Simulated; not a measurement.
## Rb2Ca2SbP: complex band structure

Aim: relax a made-up compound, Rb2Ca2SbP, and see how good a tunnel barrier it would be. It is built by putting P for part of the Sb in the RbCaSb structure of space group P4/nmm, with the volume rescaled by atomic radii. The parent structure comes from the Materials Project.

Program: an electronic-structure code. Level of theory: r2SCAN DFT, plane waves, PAW files, in the first sound run; inputs show where later runs differ. Results are calculated unless marked as measured.

The structure was built from a prototype and need not be the compound's stable phase.

## 1. The structure

It takes space group P4mm (No. 99, tetragonal). Conventional cell: a = 5.309 Å, b = 5.309 Å, c = 8.402 Å, α = 90.00°, β = 90.00°, γ = 90.00°. Nearest to Rb lie 1 P at 3.68 Å and 4 Sb at 4.02 Å and 4 Ca at 4.06 Å. Nearest to Rb lie 1 Sb at 3.68 Å and 4 P at 4.02 Å and 4 Ca at 4.06 Å. Nearest to Ca lie 2 P at 3.12 Å and 2 Sb at 3.12 Å and 4 Ca at 3.75 Å and 4 Rb at 4.06 Å. Nearest to Sb lie 4 Ca at 3.12 Å and 5 Rb at 3.68 to 4.02 Å. Nearest to P lie 4 Ca at 3.12 Å and 5 Rb at 3.68 to 4.02 Å. It derives from RbCaSb. P for part of the Sb in the RbCaSb structure of space group P4/nmm. Farther neighbours are not listed.

## 2. Cell and atoms at rest

The substituted atoms don't fit the parent's cell, so cell and atoms relax together. A small smearing keeps the run stable in case the gap closes on the way.

input.yaml reads:

```yaml
crystal:
  lattice:
    - [5.3091907749, 0.0, 0.0]
    - [0.0, 5.3091907749, 0.0]
    - [0.0, 0.0, 8.4015884751]
  atoms:
    - { symbol: Rb, position: [0.5, 0.0, 0.6340843] }
    - { symbol: Rb, position: [0.0, 0.5, 0.3659157] }
    - { symbol: Ca, position: [0.5, 0.5, 0.0] }
    - { symbol: Ca, position: [0.0, 0.0, 0.0] }
    - { symbol: Sb, position: [0.0, 0.5, 0.80406899] }
    - { symbol: P, position: [0.5, 0.0, 0.19593101] }
kpoints:
  mp_grid: { grid: [4, 4, 4] }
scf:
  occupations: { method: gaussian, width: 0.03 }
hamiltonian:
  xc: r2scan
output:
  forces: true
  stress: true
relax:
  f_tol: 0.02
  max_steps: 60
  cell: {}
```

Command:

```console
$ dft run input.yaml --threads 2 --pin off --max-ram 4096MiB --backend cpu --events-out ev --progress --plain --runs-dir out
```

Numbers of over 12 decimals in the logs are rounded to 6 here.

What it wrote:

```text
Engine: dft, aarch64-unknown-linux-gnu
Pseudopotentials: kind: paw
Pseudopotential: Rb, paw, valence charge 9, recommended cutoff 500 eV (meta_gga), Rb.paw
Pseudopotential: Ca, paw, valence charge 10, recommended cutoff 500 eV (meta_gga), Ca.paw
Pseudopotential: Sb, paw, valence charge 15, recommended cutoff 500 eV (meta_gga), Sb.paw
Pseudopotential: P, paw, valence charge 5, recommended cutoff 500 eV (meta_gga), P.paw
Functional definition: r2SCAN
  parameter k0 = 0.174
  parameter k1 = 0.065
  parameter a1 = 4.9479
  exchange = r2scan_x(k0 = k0, k1 = k1, a1 = a1)
  correlation = r2scan_c
Crystal: 6 atoms, lattice volume = 236.820 Å³
Basis set: ecut = 500 eV, 6075 PW (Γ), exchange–correlation on 160×160×256 points (64 copies of the dense FFT grid, shifted against one another)
Bands: 35, of which v1, the nominal top of the filled ones, is band 29 counted from 1 (28 counted from 0)
Symmetry: 8 space group operations
Space group: P4mm (ITA 99), of the structure as read, at distance tolerance 6.2e-5 Å
k-points: 18 of 64 (time reversal used)
Non-local potential: Rb, projectors of the file, l = 0: 3, l = 1: 2, l = 2: 2
Non-local potential: Ca, projectors of the file, l = 0: 3, l = 1: 2, l = 2: 2
Non-local potential: Sb, projectors of the file, l = 0: 2, l = 1: 2, l = 2: 2, l = 3: 2
Non-local potential: P, projectors of the file, l = 0: 2, l = 1: 2, l = 2: 2
PAW form: soft (Blöchl's): semilocal exchange-correlation on the pseudo side does not see the compensation charge
PAW frozen core: Rb, regenerated for the run's functional (the file was generated under x = pbe(κ = 0.804, μ = 0.219515), c = pbe(β = 0.066725))
PAW frozen core: Ca, regenerated for the run's functional (the file was generated under x = pbe(κ = 0.804, μ = 0.219515), c = pbe(β = 0.066725))
PAW frozen core: Sb, regenerated for the run's functional (the file was generated under x = pbe(κ = 0.804, μ = 0.219515), c = pbe(β = 0.066725))
PAW frozen core: P, regenerated for the run's functional (the file was generated under x = pbe(κ = 0.804, μ = 0.219515), c = pbe(β = 0.066725))
PAW one-centre angular grid: Rb, 302 points (default); XC on 160 Gauss nodes
PAW one-centre angular grid: Ca, 302 points (default); XC on 160 Gauss nodes
PAW one-centre angular grid: Sb, 590 points (default); XC on 160 Gauss nodes
PAW one-centre angular grid: P, 302 points (default); XC on 160 Gauss nodes
Initial density: superposition of atomic densities (neutral atoms: chi_scale 0, normalization atom), corrected by the library's trained network
Initial wavefunctions: pseudopotential atomic-orbital guess
Functional: x = r2scan, c = r2scan; τ floored in thin density (d = 2e-4 eV/Å³)
SCF iter   1: F=—  HF=-17463.076615 eV  |F-HF|=—  |Δ(HF+E_count)|=         —  Δρ=4.52e-3  dr2=9.04e-2  dr2_τ=1.02e-2  ethr=1.77e-3  ⟨swp⟩=13.0  Hψ=3581  notcnv=0
preconditioner: auto → Resta (q_TF=auto, 2.158 Å⁻¹)  ε∞=2.7  [insulator: Δε(μ)=1.825 eV  Ē_g=9.767 eV  σ=0.030 eV  W_gap=1.00  n_scr=36 (ndim 8)  ℏωp=12.8 eV  f_vac=0.060  D(μ)=0.00/eV (n_scr^D=0)  ε∞_Penn≈2.7]
SCF iter   2: F=—  HF=-17463.158617 eV  |F-HF|=—  |Δ(HF+E_count)|=   8.20e-2  Δρ=2.14e-3  dr2=1.15e-2  dr2_τ=5.85e-4  ethr=1.56e-4  ⟨swp⟩=3.7  Hψ=1308  notcnv=0  defer=30
SCF iter   3: F=—  HF=-17463.159114 eV  |F-HF|=—  |Δ(HF+E_count)|=   4.98e-4  Δρ=8.62e-4  dr2=1.79e-3  dr2_τ=1.02e-4  ethr=1.98e-5  ⟨swp⟩=3.2  Hψ=1297  notcnv=0  defer=12
automatic band count: iteration 3 solves 34 bands in place of 35: the levels show a gap, and the empty bands left out lie too high to hold charge; the band table lists the bands solved (type scf.n_extra_bands for more)
SCF iter   4: F=—  HF=-17463.159415 eV  |F-HF|=—  |Δ(HF+E_count)|=   3.00e-4  Δρ=2.06e-4  dr2=1.08e-4  dr2_τ=7.23e-6  ethr=3.09e-6  ⟨swp⟩=2.0  Hψ=708  notcnv=0  defer=12
SCF iter   5: F=—  HF=-17463.159462 eV  |F-HF|=—  |Δ(HF+E_count)|=   4.75e-5  Δρ=5.01e-5  dr2=1.18e-5  dr2_τ=8.92e-7  ethr=1.86e-7  ⟨swp⟩=3.0  Hψ=1194  notcnv=0  defer=12
SCF iter   6: F=—  HF=-17463.159456 eV  |F-HF|=—  |Δ(HF+E_count)|=   5.98e-6  Δρ=1.75e-5  dr2=9.90e-7  dr2_τ=6.36e-8  ethr=2.04e-8  ⟨swp⟩=2.1  Hψ=775  notcnv=0  defer=12
SCF iter   7: F=-17463.159457 eV  HF=-17463.159457 eV  |F-HF|=2.17e-8  |Δ(HF+E_count)|=   6.80e-7  Δρ=5.00e-6  dr2=8.97e-8  dr2_τ=4.83e-9  ethr=1.72e-10  ⟨swp⟩=4.1  Hψ=2907  notcnv=0
SCF 1 converged in 7 iterations: F = -17463.159457 eV  dr2 = 8.97e-8
  greatest PAW one-centre occupation: 0.995 electrons in one spin orbital (limit 2), on the Ca atom at site 3 (counted from 0), in its partial waves of l = 0
relax step   1: F+E_penalty+E_count = -17463.15945696 eV  Δ(F+E_penalty+E_count) = +0.000e0 eV  max|allowed force component| = 1.008e0 eV/Å  Δτ_max = 0.0000 Å  P = -1.538 GPa  Ω = 236.820 Å³  (7 SCF iters, dr2 threshold 1.00e-7 eV, accepted)
Crystal: 6 atoms, lattice volume = 227.524 Å³
Basis set: ecut = 500 eV, 5771 PW (Γ), exchange–correlation on 160×160×256 points (64 copies of the dense FFT grid, shifted against one another)
Initial density: handed on by an earlier stage of this run
Initial wavefunctions: those handed on with the density
iter 1 solved again at ethr=2.43e-4 eV; its pass at ethr=3.10e-3 eV (dr2=1.41e-1 eV) is discarded
SCF iter   1: F=—  HF=-17463.657972 eV  |F-HF|=—  |Δ(HF+E_count)|=         —  Δρ=5.66e-3  dr2=1.42e-1  dr2_τ=1.77e0  ethr=2.43e-4  ⟨swp⟩=1.7  Hψ=3919  notcnv=0
automatic band count: iteration 1 solves 33 bands in place of 35: the levels show a gap, and the empty bands left out lie too high to hold charge; the band table lists the bands solved (type scf.n_extra_bands for more)
preconditioner: auto → Resta (q_TF=auto, 2.172 Å⁻¹)  ε∞=2.9  [insulator: Δε(μ)=1.859 eV  Ē_g=9.430 eV  σ=0.030 eV  W_gap=1.00  n_scr=36 (ndim 8)  ℏωp=13.0 eV  f_vac=0.055  D(μ)=0.00/eV (n_scr^D=0)  ε∞_Penn≈2.9]
SCF iter   2: F=—  HF=-17463.420060 eV  |F-HF|=—  |Δ(HF+E_count)|=   2.38e-1  Δρ=2.62e-3  dr2=1.82e-2  dr2_τ=2.69e-3  ethr=2.43e-4  ⟨swp⟩=4.3  Hψ=1386  notcnv=0
SCF iter   3: F=—  HF=-17463.420655 eV  |F-HF|=—  |Δ(HF+E_count)|=   5.95e-4  Δρ=1.07e-3  dr2=2.92e-3  dr2_τ=1.87e-4  ethr=3.14e-5  ⟨swp⟩=2.9  Hψ=846  notcnv=0
SCF iter   4: F=—  HF=-17463.421144 eV  |F-HF|=—  |Δ(HF+E_count)|=   4.89e-4  Δρ=2.61e-4  dr2=3.26e-4  dr2_τ=1.08e-5  ethr=5.03e-6  ⟨swp⟩=2.1  Hψ=758  notcnv=0
SCF iter   5: F=—  HF=-17463.421206 eV  |F-HF|=—  |Δ(HF+E_count)|=   6.19e-5  Δρ=9.05e-5  dr2=2.26e-5  dr2_τ=1.04e-6  ethr=5.62e-7  ⟨swp⟩=3.0  Hψ=1166  notcnv=0
SCF iter   6: F=—  HF=-17463.421219 eV  |F-HF|=—  |Δ(HF+E_count)|=   1.30e-5  Δρ=2.32e-5  dr2=2.13e-6  dr2_τ=1.29e-7  ethr=3.90e-8  ⟨swp⟩=3.0  Hψ=1169  notcnv=0
SCF iter   7: F=-17463.421219 eV  HF=-17463.421219 eV  |F-HF|=2.30e-8  |Δ(HF+E_count)|=   5.61e-7  Δρ=7.34e-6  dr2=2.00e-7  dr2_τ=1.31e-8  ethr=1.03e-9  ⟨swp⟩=5.9  Hψ=2389  notcnv=0
SCF 2 converged in 7 iterations: F = -17463.421219 eV  dr2 = 2.00e-7
relax step   2: F+E_penalty+E_count = -17463.42121920 eV  Δ(F+E_penalty+E_count) = -2.618e-1 eV  max|allowed force component| = 4.629e-2 eV/Å  Δτ_max = 0.1917 Å  P = -0.471 GPa  Ω = 227.524 Å³  energy of the carried Pulay correction = +8.175e-4 eV  (7 SCF iters, dr2 threshold 6.00e-7 eV, accepted)
Crystal: 6 atoms, lattice volume = 224.190 Å³
Basis set: ecut = 500 eV, 5691 PW (Γ), exchange–correlation on 160×160×256 points (64 copies of the dense FFT grid, shifted against one another)
iter 1 solved again at ethr=3.62e-6 eV; its pass at ethr=3.10e-3 eV (dr2=2.10e-3 eV) is discarded
SCF iter   1: F=—  HF=-17463.416926 eV  |F-HF|=—  |Δ(HF+E_count)|=         —  Δρ=5.87e-4  dr2=2.22e-3  dr2_τ=9.61e-3  ethr=3.62e-6  ⟨swp⟩=2.3  Hψ=3480  notcnv=0
automatic band count: iteration 1 solves 33 bands in place of 35: the levels show a gap, and the empty bands left out lie too high to hold charge; the band table lists the bands solved (type scf.n_extra_bands for more)
preconditioner: auto → Resta (q_TF=auto, 2.178 Å⁻¹)  ε∞=2.9  [insulator: Δε(μ)=1.933 eV  Ē_g=9.531 eV  σ=0.030 eV  W_gap=1.00  n_scr=36 (ndim 8)  ℏωp=13.1 eV  f_vac=0.057  D(μ)=0.00/eV (n_scr^D=0)  ε∞_Penn≈2.9]
SCF iter   2: F=—  HF=-17463.429488 eV  |F-HF|=—  |Δ(HF+E_count)|=   1.26e-2  Δρ=3.61e-4  dr2=2.86e-4  dr2_τ=1.03e-5  ethr=3.62e-6  ⟨swp⟩=2.1  Hψ=1190  notcnv=0
SCF iter   3: F=—  HF=-17463.429527 eV  |F-HF|=—  |Δ(HF+E_count)|=   3.96e-5  Δρ=2.00e-4  dr2=8.71e-5  dr2_τ=1.49e-6  ethr=4.94e-7  ⟨swp⟩=2.1  Hψ=697  notcnv=0
SCF iter   4: F=—  HF=-17463.429542 eV  |F-HF|=—  |Δ(HF+E_count)|=   1.44e-5  Δρ=2.49e-5  dr2=2.09e-6  dr2_τ=1.34e-7  ethr=1.50e-7  ⟨swp⟩=2.1  Hψ=847  notcnv=0
SCF iter   5: F=-17463.429543 eV  HF=-17463.429543 eV  |F-HF|=3.51e-8  |Δ(HF+E_count)|=   1.10e-6  Δρ=9.39e-6  dr2=3.37e-7  dr2_τ=1.21e-8  ethr=1.03e-9  ⟨swp⟩=5.1  Hψ=2354  notcnv=0
SCF 3 converged in 5 iterations: F = -17463.429543 eV  dr2 = 3.37e-7
relax step   3: F+E_penalty+E_count = -17463.42954281 eV  Δ(F+E_penalty+E_count) = -8.324e-3 eV  max|allowed force component| = 4.833e-2 eV/Å  Δτ_max = 0.0178 Å  P = -0.177 GPa  Ω = 224.190 Å³  energy of the carried Pulay correction = +1.119e-3 eV  (5 SCF iters, dr2 threshold 6.00e-7 eV, accepted)
[...]
relax step   4: F+E_penalty+E_count = -17463.43188115 eV  Δ(F+E_penalty+E_count) = -2.338e-3 eV  max|allowed force component| = 1.393e-2 eV/Å  Δτ_max = 0.0209 Å  P = -0.005 GPa  Ω = 221.900 Å³  energy of the carried Pulay correction = +1.328e-3 eV  (6 SCF iters, dr2 threshold 1.57e-7 eV, accepted)
Basis set: ecut = 500 eV, 5625 PW (Γ), exchange–correlation on 160×160×240 points (64 copies of the dense FFT grid, shifted against one another)
Initial wavefunctions: pseudopotential atomic-orbital guess (no wavefunctions were taken with the density)
iter 1 solved again at ethr=1.66e-6 eV; its pass at ethr=3.10e-3 eV (dr2=9.65e-4 eV) is discarded
SCF iter   1: F=—  HF=-17463.430746 eV  |F-HF|=—  |Δ(HF+E_count)|=         —  Δρ=6.89e-5  dr2=9.18e-7  dr2_τ=6.66e-6  ethr=1.66e-6  ⟨swp⟩=4.2  Hψ=5323  notcnv=0
eigensolver tolerance schedule: the retry pair's looser diagonalisation over-reported the residual by 1050.12 of it (diagonalisation noise at 1.29 of the residual, at the tolerance the schedule requests for it); recorded, not acted on — ethr = c·dr2/N_el stays at c = 1.0e-1
preconditioner: auto → Resta (q_TF=auto, 2.182 Å⁻¹)  ε∞=2.8  [insulator: Δε(μ)=1.982 eV  Ē_g=9.823 eV  σ=0.030 eV  W_gap=1.00  n_scr=36 (ndim 8)  ℏωp=13.2 eV  f_vac=0.056  D(μ)=0.00/eV (n_scr^D=0)  ε∞_Penn≈2.8]
SCF iter   2: F=—  HF=-17463.430644 eV  |F-HF|=—  |Δ(HF+E_count)|=   1.02e-4  Δρ=3.61e-5  dr2=2.57e-7  dr2_τ=4.11e-7  ethr=1.58e-9  ⟨swp⟩=2.7  Hψ=1299  notcnv=0
SCF iter   3: F=—  HF=-17463.430645 eV  |F-HF|=—  |Δ(HF+E_count)|=   1.23e-6  Δρ=2.36e-6  dr2=1.04e-8  dr2_τ=5.01e-9  ethr=4.43e-10  ⟨swp⟩=2.0  Hψ=1116  notcnv=0
SCF iter   4: F=—  HF=-17463.430645 eV  |F-HF|=—  |Δ(HF+E_count)|=  4.80e-10  Δρ=9.76e-7  dr2=1.50e-9  dr2_τ=3.74e-10  ethr=1.79e-11  ⟨swp⟩=2.1  Hψ=1086  notcnv=0
SCF iter   5: F=—  HF=-17463.430645 eV  |F-HF|=—  |Δ(HF+E_count)|=  5.31e-10  Δρ=2.56e-7  dr2=1.50e-10  dr2_τ=1.04e-10  ethr=2.59e-12  ⟨swp⟩=2.0  Hψ=1116  notcnv=0
SCF iter   6: F=-17463.430645 eV  HF=-17463.430645 eV  |F-HF|=3.64e-12  |Δ(HF+E_count)|=  3.64e-12  Δρ=7.40e-8  dr2=1.22e-11  dr2_τ=2.39e-12  ethr=1.00e-12  ⟨swp⟩=5.2  Hψ=2343  notcnv=0
SCF 5 converged in 6 iterations: F = -17463.430645 eV  dr2 = 1.22e-11
  greatest PAW one-centre occupation: 0.995 electrons in one spin orbital (limit 2), on the Ca atom at site 2 (counted from 0), in its partial waves of l = 0
relax step   5: F+E_penalty+E_count = -17463.43064509 eV  Δ(F+E_penalty+E_count) = +1.236e-3 eV  max|allowed force component| = 1.386e-2 eV/Å  Δτ_max = 0.0000 Å  P = -0.007 GPa  Ω = 221.900 Å³  stress off target by 2.78e-2 GPa  SCF on the basis re-selected at this cell (its energy is not comparable with the rows above)  (6 SCF iters)
basis re-selected at this cell: Δ(F+E_penalty+E_count) = +1.236e-3 eV, ΔP = -0.002 GPa vs the last step (what re-selecting the basis moved, of the pressure what is left beyond the Pulay correction that the steps carried, after the strain that the cell walked since its last selection, with what the two solves' SCF thresholds leave and, on support functions, any second-order correction that the steps lacked; it is no measure of the basis error at this ecutwfc). The dense FFT grid was sized anew with the basis: this SCF ran on 40×40×60 points, the steps before it on 40×40×64, so part of this shift can come from that change (see relax.cell in the input reference). [rest of the remark cut]
SCF converged after 6 iterations
Free energy (F): -17463.430645 eV
Harris-Foulkes:  -17463.430645 eV  (|F-HF|=3.64e-12)
Internal energy: -17463.430645 eV  (E = F + TS)
E sigma→0 (E₀):  -17463.430645 eV
Fermi energy:    5.545335 eV
--- Per-component energies (eV) ---
  E_band       = -729.525645
  E_kinetic    = 1218.269710
  E_local      = -5255.315300  (includes V_loc(G=0)·N_el)
  E_nonlocal   = 867.767221
  E_hartree    = 1981.588788
  E_xc         = -709.014029
  E_vxc        = -857.460683  (∫ρ·V_xc dr)
  E_paw        = -12176.514385  (= ΣΔE_a)
  E_vpaw       = -715.378714  (= ΣTr[D̂ρ^β])
  E_aug_tail   = -0.000009  (compensation charges beyond the density's cutoff)
  E_vtau       = 49.414571  (kinetic-family band-sum trace: ∫τ·v_τ [+ j·A + Jᵃ·Aᵃ] dr)
  E_ewald      = -3389.892649
  E_core_change = -0.319991  (= ΣΔE_core)
  E_smearing   = -0.000000  (= −TS)
  E_closure    = 0.000000  (closes the sum)
  Σ components = -17463.430645   (vs F -17463.430645, Δ=0.00e0)
--- Forces (eV/Å), atoms counted from 1 ---
  atom   1  Rb    -0.00000000     0.00000000    -0.00408124
  atom   2  Rb     0.00000000    -0.00000000    -0.01164596
  atom   3  Ca    -0.00000000     0.00000000     0.00155982
  atom   4  Ca     0.00000000    -0.00000000     0.00155982
  atom   5  Sb     0.00000000     0.00000000     0.01386256
  atom   6  P     -0.00000000    -0.00000000    -0.00126389
  max |Σ_I F_I| component: 8.89e-6 eV/Å
--- Stress (GPa, compression-positive) ---
        0.003802       0.000000      -0.000000
        0.000000       0.003802       0.000000
       -0.000000       0.000000      -0.027819
  P = ⅓ Tr σ = -0.0067 GPa (-0.067 kbar)
--- Relaxed structure (4 steps of the walk, 4 accepted, 1 SCFs on fresh bases) ---
  F+E_penalty+E_count = -17463.43064509 eV   max|allowed force component| = 1.386e-2 eV/Å   (the final SCF, on the basis selected at the relaxed cell)
  cell:  # Å, volume = 221.9003 Å³
    - [5.205023, 0.0, 0]
    - [0.0, 5.205023, 0.0]
    - [0, 0.0, 8.190539]
  atoms:
    - { symbol: Rb, position: [0.5, 0.0, 0.625556] }
    - { symbol: Rb, position: [0, 0.5, 0.365383] }
    - { symbol: Ca, position: [0.5, 0.5, 0.015020] }
    - { symbol: Ca, position: [0, 0.0, 0.015020] }
    - { symbol: Sb, position: [0, 0.5, 0.802093] }
    - { symbol: P, position: [0.5, 0.0, 0.176928] }
```

Wall time 55 s (2 threads of Arm Neoverse V2, shared host); peak memory 0.87 GiB; 1.8 min of CPU time.

The steps of the relaxation:

```
step  energy less that of the first step (eV)  largest force component (eV/Å)  pressure (GPa)  volume (Å³)
   1                                   0.0000                          1.0083           -1.54       236.82
   2                                  -0.2618                          0.0463           -0.47       227.52
   3                                  -0.2701                          0.0483           -0.18       224.19
   4                                  -0.2724                          0.0139            0.00       221.90
  5*                                  -0.2712                          0.0139           -0.01       221.90
```

Relaxation steps marked * repeat the geometry before them on a plane-wave basis chosen anew for their cell, so energy and pressure can jump there.

The run keeps the 8 symmetry operations that it works with, so distortions that break them were not tested.

```
conventional cell, symmetrised  before  after  change
                         a (Å)   5.309  5.205  -2.0 %
                         b (Å)   5.309  5.205  -2.0 %
                         c (Å)   8.402  8.191  -2.5 %
              volume (Å³/atom)   39.47  36.98  -6.3 %
```

The atoms that moved most (Å, as changes of fractional coordinates times the final cell):

```
atom     dx     dy      dz  length
  P6  0.000  0.000  -0.156   0.156
 Ca4  0.000  0.000   0.123   0.123
 Ca3  0.000  0.000   0.123   0.123
 Rb1  0.000  0.000  -0.070   0.070
 Sb5  0.000  0.000  -0.016   0.016
```

Final coordinates:

```xyz
6
Lattice="5.2050 0.0000 0.0000 0.0000 5.2050 0.0000 0.0000 0.0000 8.1905" Properties=species:S:1:pos:R:3 pbc="T T T"
Rb    2.6025    0.0000    5.1236
Rb    0.0000    2.6025    2.9927
Ca    2.6025    2.6025    0.1230
Ca    0.0000    0.0000    0.1230
Sb    0.0000    2.6025    6.5696
P     2.6025    0.0000    1.4491
```

Numbers from this step:

```yaml
free_energy: -17463.4306 eV
fermi_energy: 5.545 eV
pressure: -0.006738 GPa
```

The largest force component on a free atom ends at 0.014 eV/Å.

[end of part 1 of 2]

[Logs are printed without paths, hosts, clocks, repeated set-up lines and the standing remarks that a program may print on its own settings, such as how far it seeks lower states.]

[Hosts, paths, dates, database ids (printed as entryN), source tags and the programs' standing remarks are cut or masked in the printed files.]
